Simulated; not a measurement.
# Random alloy of the zinc-blende InAs-InSb line, x = 0.625 (64 atoms): cost and accuracy of settings

One fixed geometry of random alloy of the zinc-blende InAs-InSb line, x = 0.625 (64 atoms) is solved on a ladder of settings. A setting counts as converged where the r.m.s. difference of forces stays under 1 % of the r.m.s. force.

Method: Kohn-Sham DFT, PBE, PAW (set soft_2), plane waves.

Most raw output is cut from this account.

**1. The structure**

The cell holds 64 atoms: 32 In, 12 As and 20 Sb. Cell: a = 12.930 Å, b = 12.930 Å, c = 12.930 Å, α = 90.0°, β = 90.0°, γ = 90.0°. It derives from InAs and InSb. Zinc-blende InAs-InSb: 64 atoms, 20 of 32 As sites given to Sb at random, cell and internal coordinates interpolated linearly between the end members (Vegard's rule); not relaxed, displaced by a Gaussian of 0.02 Å. Lattice constants are starting values near those of PBE.

Before any run, some limits are plain. The host structure and its lattice constant were typed by rule, without a check against the phase diagram. Only the Γ point is sampled in the main run, in a cell whose shortest periodic width is 13 Å. Spin–orbit coupling is left out, which matters for the levels of the heavy elements.

**2. Plane-wave single point**

This run is the reference for what follows, at a cutoff of 420 eV.

input.yaml reads:

```yaml
crystal:
  lattice:
    - [12.93, 0.0, 0.0]
    - [0.0, 12.93, 0.0]
    - [0.0, 0.0, 12.93]
  atoms:
    - { symbol: In, position: [0.00251, 0.99905, 0.99918] }
    - { symbol: As, position: [0.12334, 0.12634, 0.12144] }
    - { symbol: In, position: [0.0027, 0.24882, 0.25049] }
    - { symbol: Sb, position: [0.12461, 0.37726, 0.37181] }
    - { symbol: In, position: [0.2495, 0.99941, 0.25175] }
    - { symbol: Sb, position: [0.3733, 0.12473, 0.37364] }
    - { symbol: In, position: [0.25007, 0.2509, 0.9983] }
    - { symbol: Sb, position: [0.37677, 0.37639, 0.12578] }
[... 52 atom lines left out ...]
    - { symbol: In, position: [0.74803, 0.50048, 0.75078] }
    - { symbol: As, position: [0.877, 0.62483, 0.87405] }
    - { symbol: In, position: [0.75087, 0.75037, 0.50043] }
    - { symbol: Sb, position: [0.87489, 0.87679, 0.62557] }
kpoints:
  mp_grid: { grid: [1, 1, 1] }
hamiltonian:
  xc: pbe
scf:
  occupations: { method: fermi_dirac, width: 0.025 }
output:
  forces: true
  stress: true
  populations: intrinsic
  dos:
    method: { smearing: { sigma: 0.08 } }
    de: 0.1
    projected: { site_lists: { As: [As], In: [In], Sb: [Sb] } }
  eigenvalues: true
  bader: true
  write_density: true
  write_potential: true
  volumetric_format: npy
  elf: true
```

Command:

```sh
$ dft run input.yaml --threads 4 --pin off --max-ram 8192MiB --backend cpu --events-out ev --progress --plain --runs-dir out
```

The job ended after 5.7 min (4 threads of Arm Neoverse N1, shared host; peak memory 3.3 GiB; 22 min of CPU time).

Read from the output:

* free energy: -367098.1471 eV
* free energy per atom: -5735.9085 eV/atom
* SCF cycles: 11
* pressure: 1.103 GPa
* r.m.s. force component: 0.3859 eV/Å
* longest force: 1.234 eV/Å
* Fermi energy: 6.756 eV
* levels partly filled by over 2 per cent: 3

The r.m.s. force component of 0.39 eV/Å and the pressure of 1.1 GPa set the scale for the differences below.

**3. Support functions low**

With localised support functions most steps grow linearly with size, though the diagonalisation grows faster unless the density matrix is cut; this run measures error and cost at this size.

This step: Kohn-Sham DFT, PBE, PAW (set soft_2), localised support functions (low).

input.yaml, the sections that differ from step 2:

```yaml
scf:
  occupations: { method: fermi_dirac, width: 0.025 }
  eigensolver: { kind: { support_functions: { accuracy: low } } }
  max_iter: 150
output:
  forces: true
  stress: true
  populations: true
  dos:
    method: { smearing: { sigma: 0.08 } }
    de: 0.1
    projected: { site_lists: { As: [As], In: [In], Sb: [Sb] } }
# crystal, kpoints, hamiltonian: as in step 2
```

The job ended after 5.1 min (4 threads; peak memory 3.9 GiB; 20 min of CPU time).

The program notes that the band table was not solved further than the SCF left it and it switched symmetry off.

Keys that differ from the reference: support_functions.accuracy = "low" and scf.max_iter = 150.

Forces differ from the reference by 0.29 meV/Å r.m.s., 0.074 % of their size, well within a tolerance of 1 %; the energy by -1.6 meV/atom. The two runs also began from different starting densities, which bears on cycles and time.

**4. Cutoff 500 eV**

The basis is enlarged, to see how much basis error the reference still holds. It goes from 420 to 500 eV.

This step: Kohn-Sham DFT, PBE, PAW (set soft_2), plane waves.

input.yaml, the sections that differ from step 3:

```yaml
scf:
  occupations: { method: fermi_dirac, width: 0.025 }
output:
  forces: true
  stress: true
  populations: true
  dos:
    method: { smearing: { sigma: 0.08 } }
    de: 0.1
    projected: { site_lists: { As: [As], In: [In], Sb: [Sb] } }
  eigenvalues: true
basis:
  ecutwfc: "500 eV"
# crystal, kpoints, hamiltonian: as in step 3
```

The job ended after 1.9 min (4 threads; peak memory 4.1 GiB; 7.4 min of CPU time).

Forces differ from the reference by 0.1 meV/Å r.m.s., 0.026 % of their size, well within a tolerance of 1 %; the energy by -1.2 meV/atom.

**5. K-mesh 2×2×2**

A denser mesh tests the sampling of the Brillouin zone.

input.yaml, the sections that differ from step 4:

```yaml
kpoints:
  mp_grid: { grid: [2, 2, 2] }
output:
  forces: true
  stress: true
  populations: intrinsic
  dos:
    method: { smearing: { sigma: 0.1 } }
    de: 0.1
    projected: { site_lists: { As: [As], In: [In], Sb: [Sb] } }
  eigenvalues: true
# crystal, hamiltonian, scf: as in step 4
# basis: removed
```

Wall time 18 min (4 threads); peak memory 7.1 GiB; 70 min of CPU time.

The program notes that it cut back its work space to fit the memory limit.

Forces differ from the reference by 24 meV/Å r.m.s., 6.3 % of their size, far over a tolerance of 1 %; the energy by -65 meV/atom and the pressure by -0.65 GPa. It took 18 min and 8 cycles; the reference's time can't be set against it, since the two runs asked for unlike analyses. This is the tighter run, so the reference isn't converged in this setting (nor is this run shown to be).

**6. Functional BLYP**

BLYP pairs Becke exchange with LYP correlation, a common choice for molecules and liquids; it tends to underbind solids.

This step: Kohn-Sham DFT, BLYP, PAW (set soft_2), plane waves.

input.yaml, the sections that differ from step 5:

```yaml
kpoints:
  mp_grid: { grid: [1, 1, 1] }
hamiltonian:
  xc: blyp
output:
  forces: true
  stress: true
  populations: true
  dos:
    method: { smearing: { sigma: 0.08 } }
    de: 0.1
    projected: { site_lists: { As: [As], In: [In], Sb: [Sb] } }
  eigenvalues: true
# crystal, scf: as in step 5
```

Wall time 93 s (4 threads); peak memory 3.3 GiB.

Forces differ from the reference by 7.6 meV/Å r.m.s., 2.0 % of their size; the pressure by +2.4 GPa.

**7. Functional LDA**

LDA has no gradient correction and tends to overbind.

This step: Kohn-Sham DFT, LDA, PAW (set soft_2), plane waves.

input.yaml: that of step 6 with these lines changed.

```diff
@@ -10,3 +10,3 @@
 hamiltonian:
-  xc: blyp
+  xc: lda
 scf:
@@ -18,3 +18,3 @@
   dos:
-    method: { smearing: { sigma: 0.08 } }
+    method: { smearing: { sigma: 0.1 } }
     de: 0.1
```

It took 95 s on 4 threads; peak memory 3.1 GiB; 6.2 min of CPU time.

Forces differ from the reference by 34 meV/Å r.m.s., 8.8 % of their size; the pressure by -3.5 GPa.

**8. Cutoff 600 eV**

A higher cutoff tests whether the basis of the reference is converged. It goes from 420 to 600 eV.

This step: Kohn-Sham DFT, PBE, PAW (set soft_2), plane waves.

input.yaml, the sections that differ from step 7:

```yaml
hamiltonian:
  xc: pbe
output:
  forces: true
  stress: true
  populations: intrinsic
  dos:
    method: { smearing: { sigma: 0.15 } }
    de: 0.1
    projected: { site_lists: { As: [As], In: [In], Sb: [Sb] } }
  eigenvalues: true
basis:
  ecutwfc: "600 eV"
# crystal, kpoints, scf: as in step 7
```

The job ended after 2.5 min (4 threads; peak memory 5.2 GiB; 9.9 min of CPU time).

Forces differ from the reference by 0.11 meV/Å r.m.s., 0.027 % of their size, well within a tolerance of 1 %; the energy by -1.3 meV/atom.

**9. Changed: total_charge = -1**

Changed here: total_charge = -1.

input.yaml, the sections that differ from step 8:

```yaml
output:
  forces: true
  stress: true
  populations: true
  dos:
    method: { smearing: { sigma: 0.08 } }
    de: 0.1
    projected: { site_lists: { As: [As], In: [In], Sb: [Sb] } }
  eigenvalues: true
total_charge: -1
# crystal, kpoints, hamiltonian, scf: as in step 8
# basis: removed
```

The job ended after 85 s (4 threads; peak memory 3.3 GiB).

Forces differ from the reference by 5.5 meV/Å r.m.s., 1.4 % of their size.

**10. Cost against change**

Differences are against the plane-wave reference (Kohn-Sham DFT, PBE, PAW (set soft_2), plane waves), whose r.m.s. force component is 0.386 eV/Å. Energies are set beside the reference only for runs with its functional, potentials and electron count. The program adds a Pulay correction for the finite basis to its stress, so pressure follows the cutoff otherwise than in a code without one. Times are for 4 threads of Arm Neoverse N1, shared host. The reference's time includes Bader charges, ELF and grids, which some other runs skip.

```csv
run,"Δ force, r.m.s. (meV/Å)",share of r.m.s. force (%),Δ energy (meV/atom),Δ pressure (GPa),cycles,time,host memory (GiB)
reference,-,-,-,-,11,5.7 min,3.3
support functions low,0.288,0.0745,-1.60,0.0023,12,5.1 min,3.9
cutoff 500 eV,0.1,0.0259,-1.19,-0.0047,11,1.9 min,4.1
k-mesh 2×2×2,24.5,6.34,-64.9,-0.652,8,18 min,7.1
functional BLYP,7.57,1.96,-,2.45,11,93 s,3.3
functional LDA,33.9,8.78,-,-3.54,11,95 s,3.1
cutoff 600 eV,0.106,0.0274,-1.34,-0.0052,11,2.5 min,5.2
total_charge = -1,5.54,1.44,-,-,9,85 s,3.3
```

**11. The reference in detail**

With the settings judged, the reference run is read for its physics.

Length of the force by element:

```csv
element,coordination,atoms,mean length of the force (eV/Å),spread,least,most
As,all,12,0.190,0.0659,0.114,0.297
In,all,32,0.826,0.337,0.0792,1.23
Sb,all,20,0.326,0.159,0.0667,0.760
```

Intrinsic-atomic-orbital charges by element:

```csv
element,coordination,atoms,mean charge (e),spread,least,most
As,all,12,-0.258,0.0014,-0.261,-0.255
In,all,32,0.0621,0.0756,-0.0563,0.241
Sb,all,20,0.0553,0.0036,0.0484,0.0622
```

Charge against the make-up of the first shell:

```csv
Sb neighbours of In,atoms,mean charge (e)
0,1,0.241
1,4,0.18
2,10,0.098
3,12,0.026
4,5,-0.053
```

Bader charges by element:

```csv
element,coordination,atoms,mean Bader charge (e),spread,least,most
As,all,12,-0.733,0.0052,-0.740,-0.721
In,all,32,0.557,0.0631,0.457,0.702
Sb,all,20,-0.452,0.0038,-0.459,-0.444
```

Density of states as counts of states in windows of 1 eV (from the Fermi level), total and the larger projections:

```csv
from (eV),to (eV),total,In p,Sb p,As p,In s,Sb s,As s
-14,-11,0.0,0.0,0.0,0.0,0.0,0.0,0.0
-11,-10,16.0,2.3,0.2,0.1,2.7,2.1,8.4
-10,-9,36.3,7.1,0.5,0.2,4.2,15.1,8.3
-9,-8,11.6,3.0,0.0,0.0,0.2,7.5,0.5
-8,-6,0.0,0.0,0.0,0.0,0.0,0.0,0.0
-6,-5,26.5,1.3,8.3,2.9,13.5,0.2,0.1
-5,-4,23.5,1.7,5.9,3.5,10.1,1.5,0.6
-4,-3,12.0,0.3,3.1,1.6,4.8,1.5,0.6
-3,-2,59.4,22.2,22.2,13.3,0.9,0.2,0.1
-2,-1,36.9,10.3,15.1,11.1,0.0,0.0,0.0
-1,0,34.2,7.4,13.7,10.8,1.2,0.4,0.3
0,1,9.5,2.5,1.5,0.9,2.8,1.0,0.6
1,2,35.6,12.0,6.5,3.9,8.3,1.4,1.3
2,3,24.4,8.9,3.8,2.4,4.3,2.8,0.6
3,4,33.4,13.9,6.2,5.2,4.5,0.1,0.1
```

The curve was stored every 0.100 eV, coarse against its broadening of 0.08 eV, so these counts are rough.

Between -26 and -14 eV lie 320 more states.

The stored curve holds about 576 of the 896 electrons; the rest, give or take the few that broadening carries across the Fermi level, lie in deeper levels below its range.

The levels nearest the highest filled one (over half full), pooled over k-points and spins:

```csv
level less the highest filled one (eV),occupation
-0.881,2
-0.866,2
-0.586,2
-0.0232,1.49
-0.0204,1.44
0,1.07
0.439,0
0.494,0
0.513,0
0.604,0
1.42,0
1.46,0
```

Valence density in the ac plane at fractional y = 0.122, with atoms of As and Sb within 0.2 Å of it. It is the smooth field of the valence electrons, not physical close to the nuclei.

Values in e/Å³, 13 rows by 16 columns, each cell a mean:
```
 0  0  0  0  0  0  1  0  0  0  0  0  0  0  1  0
 0  0  0  0  0  5  9  1  0  0  0  0  0  7 11  0
 0  0  0  0  0  1  1  0  0  0  0  0  0  1  1  0
 0  0  0  0  0  0  0  0  0  0  0  0  0  0  0  0
 0  5  7  0  0  0  0  0  0  4  8  1  0  0  0  0
 0  2  2  0  0  0  0  0  0  1  2  0  0  0  0  0
 0  0  0  0  0  0  0  0  0  0  0  0  0  0  0  0
 0  0  0  0  0  3  4  0  0  0  0  0  0  3  5  0
 0  0  0  0  0  4  5  0  0  0  0  0  0  3  6  0
 0  0  0  0  0  0  0  0  0  0  0  0  0  0  0  0
 0  1  2  0  0  0  0  0  0  1  2  0  0  0  0  0
 0  6 10  0  0  0  0  0  0  6 10  0  0  0  0  0
 0  0  0  0  0  0  0  0  0  0  0  0  0  0  0  0
```
Columns run along a (12.9 Å), rows up along c (12.9 Å). Atoms in or near the plane, at fractional coordinates: As at (0.12, 0.12), Sb at (0.37, 0.37), Sb at (0.12, 0.63), Sb at (0.38, 0.87), As at (0.63, 0.13), Sb at (0.88, 0.37), Sb at (0.63, 0.63), As at (0.87, 0.87).

Electrostatic potential energy in the ac plane at fractional y = 0.122, with atoms of As and Sb within 0.2 Å of it. With pseudopotentials it is smooth inside the atoms' cores, unlike the true potential.

Ten even steps from '0' (-20 eV) to '9' (11 eV), each cell a mean:
```
999999999998877889999999999999888999
999999999985211368999999999996444589
999999999971000038999999999974799459
999999999972000048999999999984587469
999999999986422579999999999997545689
999999999999888899999999999999999999
998777889999999999998777889999999999
984100368999999999985100268999999999
961000048999999999972000037999999999
962000058999999999973000048999999999
986423589999999999987433579999999999
999888999999999999999888999999999999
999999999998777899999999999998877889
999999999985201378999999999985201368
999999999961000048999999999961000038
999999999962000058999999999972000048
999999999986322589999999999986422579
999999999999888999999999999999888999
999888999999999999999888899999999999
997444589999999999996444479999999999
974799469999999999983799559999999999
984688369999999999984587469999999999
997544689999999999998655789999999999
999999999999999999999999999999999999
```
Columns run along a (12.9 Å; values clipped at the 3rd and 97th percentile), rows up along c (12.9 Å). Atoms in or near the plane, at fractional coordinates: As at (0.12, 0.12), Sb at (0.37, 0.37), Sb at (0.12, 0.63), Sb at (0.38, 0.87), As at (0.63, 0.13), Sb at (0.88, 0.37), Sb at (0.63, 0.63), As at (0.87, 0.87).

Mean intrinsic-atomic-orbital charges: As -0.26, In +0.06, Sb +0.06 e. Charges this small depend on the projection, at times even in sign. The charge on In changes by -0.075 e for each Sb neighbour that takes the place of another kind, on average. Mean Bader charges: As -0.73, In +0.56, Sb -0.45 e. Within 0.4 eV of the Fermi level the largest share is Sb p (44 % of the projected weight).

**12. Structure statistics**

These statistics describe the geometry on which the runs were made.

Density 5.38 g/cm³, 33.78 Å³ an atom.

g(r), total and by pair (bins of 0.2 Å):

```csv
r (Å),total,In-In,In-Sb,In-As,Sb-Sb,Sb-As,As-As
2.70,3.38,0.00,6.50,7.25,0.00,0.00,0.00
2.90,3.47,0.00,7.25,6.45,0.00,0.00,0.00
3.10,0.00,0.00,0.00,0.00,0.00,0.00,0.00
3.30,0.00,0.00,0.00,0.00,0.00,0.00,0.00
3.50,0.00,0.00,0.00,0.00,0.00,0.00,0.00
3.70,0.00,0.00,0.00,0.00,0.00,0.00,0.00
3.90,0.00,0.00,0.00,0.00,0.00,0.00,0.00
4.10,0.00,0.00,0.00,0.00,0.00,0.00,0.00
4.30,0.00,0.00,0.00,0.00,0.00,0.00,0.00
4.50,6.70,13.95,0.00,0.00,12.40,13.10,13.25
4.70,1.02,1.49,0.00,0.00,3.21,2.01,2.79
4.90,0.00,0.00,0.00,0.00,0.00,0.00,0.00
5.10,0.00,0.00,0.00,0.00,0.00,0.00,0.00
5.30,5.19,0.00,10.24,10.53,0.00,0.00,0.00
5.50,0.43,0.00,0.96,0.69,0.00,0.00,0.00
5.70,0.00,0.00,0.00,0.00,0.00,0.00,0.00
5.90,0.00,0.00,0.00,0.00,0.00,0.00,0.00
6.10,0.00,0.00,0.00,0.00,0.00,0.00,0.00
6.30,0.01,0.00,0.00,0.00,0.11,0.00,0.00
6.50,1.92,3.86,0.00,0.00,3.59,4.12,3.43
6.70,0.00,0.00,0.00,0.00,0.00,0.00,0.00
6.90,0.08,0.00,0.22,0.05,0.00,0.00,0.00
7.10,3.17,0.00,6.28,6.48,0.00,0.00,0.00
7.30,0.00,0.00,0.00,0.00,0.00,0.00,0.00
7.50,0.00,0.00,0.00,0.00,0.00,0.00,0.00
7.70,0.00,0.00,0.00,0.00,0.00,0.00,0.00
7.90,5.12,10.26,0.00,0.00,9.95,10.69,9.50
```

Bonds by pair of elements; cutoffs follow the first minimum of g(r), held within bounds set by covalent radii, and pairs that aren't listed don't count as bonded:

```csv
pair A-B,cutoff (Å),bonds,mean length (Å),spread (Å),shortest (Å),B about A,A about B
In-Sb,3.29,80,2.8,0.028,2.71,2.5,4
In-As,3.23,48,2.80,0.024,2.75,1.5,4
```

How many atoms have how many bonded neighbours:

```csv
element,mean,4
As,4,12
In,4,32
Sb,4,20
```

Bond angles, per cent of each kind in bins of 5°:

```csv
angle (°),In-Sb-In,As-In-Sb,Sb-In-Sb,In-As-In,As-In-As
105–110,74.2,76.1,68.4,68.1,71.4
110–115,25.8,23.9,31.6,31.9,28.6
```

Bond angles (no mean is given where the spread exceeds 20°):

```csv
angle,count,mean (°),spread (°)
In-Sb-In,120,110,0.8
As-In-Sb,88,109,0.8
Sb-In-Sb,76,110,0.9
In-As-In,72,110,0.8
As-In-As,28,109,0.8
```

Rings of the network by King's shortest-path rule, up to 12 atoms, one path for each pair of neighbours; H, halogens, alkali and alkaline-earth atoms are left out, and the last column divides by all other atoms, bonded or not:

```csv
ring size (atoms),rings,per network atom
6,126,1.97
```

Counting bonds as in the table, all As atoms have 4, all In atoms have 4 and all Sb atoms have 4 bonded neighbours. The In-Sb-In angle averages 110° with a spread of 0.8°. All rings counted have 6 atoms.

The surroundings of In19, whose charge lies farthest from its element's mean, nearest first, numbered as they follow in the input and with coordinates relative to it.

```csv
atom,x,y,z,distance (Å),bonds,intrinsic-atomic-orbital charge (e),Fx,Fy,Fz (eV/Å)
In19,0.00,0.00,0.00,0.00,4,0.24,0.02,-0.04,-0.07
As54,-1.63,-1.64,1.58,2.80,4,-0.26,0.10,0.10,0.12
As20,1.64,1.61,1.62,2.81,4,-0.26,-0.10,-0.05,-0.06
As56,-1.62,1.62,-1.63,2.81,4,-0.26,0.07,-0.06,-0.10
As18,1.61,-1.65,-1.64,2.83,4,-0.26,0.03,0.26,0.05
In9,0.02,3.21,3.21,4.54,4,0.03,0.38,-0.38,-0.55
In63,-3.22,-0.01,3.22,4.55,4,0.10,0.17,0.07,-1.08
In21,3.22,-3.22,-0.01,4.55,4,0.02,-0.28,0.45,-0.73
In5,3.23,3.21,0.01,4.56,4,0.10,-1.04,-0.03,-0.23
In25,0.01,-3.23,3.22,4.56,4,0.02,-0.65,0.31,-0.62
```

The column of bonds counts only the pairs In-Sb within 3.29 Å, In-As within 3.23 Å; other neighbours, such as metal atoms beside each other in a compound, aren't counted, and periodic images can show an atom twice.

**13. Results**

```
free energy per atom        : -5735.9085 eV/atom
density                     : 5.384 g/cm³
pressure                    : 1.103 GPa
r.m.s. force component      : 0.3859 eV/Å
wall time of the 8 DFT runs : 38 min
```

**Reading.** Tightening the reference moves its forces by 0.027 % with a cutoff of 600 eV and 6.3 % with the k-mesh 2×2×2, so it isn't converged in k-sampling. Of the other numerical variants, support functions low (0.074 %) stays within 1 % of the reference. Among the changes of functional, dispersion, potentials or spin set against this reference, functional LDA moves the forces most, by 34 meV/Å r.m.s. (8.8 %). Differences between support functions and plane waves include what basis error the plane-wave run still has.

Levels near the Fermi energy are neither full nor empty under the smearing, so no gap is quoted. Counting bonds as in the table, all As atoms have 4, all In atoms have 4 and all Sb atoms have 4 bonded neighbours.

Caveats: The geometry was built by rule, was displaced at random and isn't relaxed at this level: its force components are 0.39 eV/Å r.m.s. Charged cells carry a uniform neutralising background, with no correction for images.

[Logs are printed without paths, hosts, clocks, repeated set-up lines and the standing remarks that a program may print on its own settings, such as how far it seeks lower states.]

[Hosts, paths, dates, database ids (printed as entryN), source tags and the programs' standing remarks are cut or masked in the printed files.]
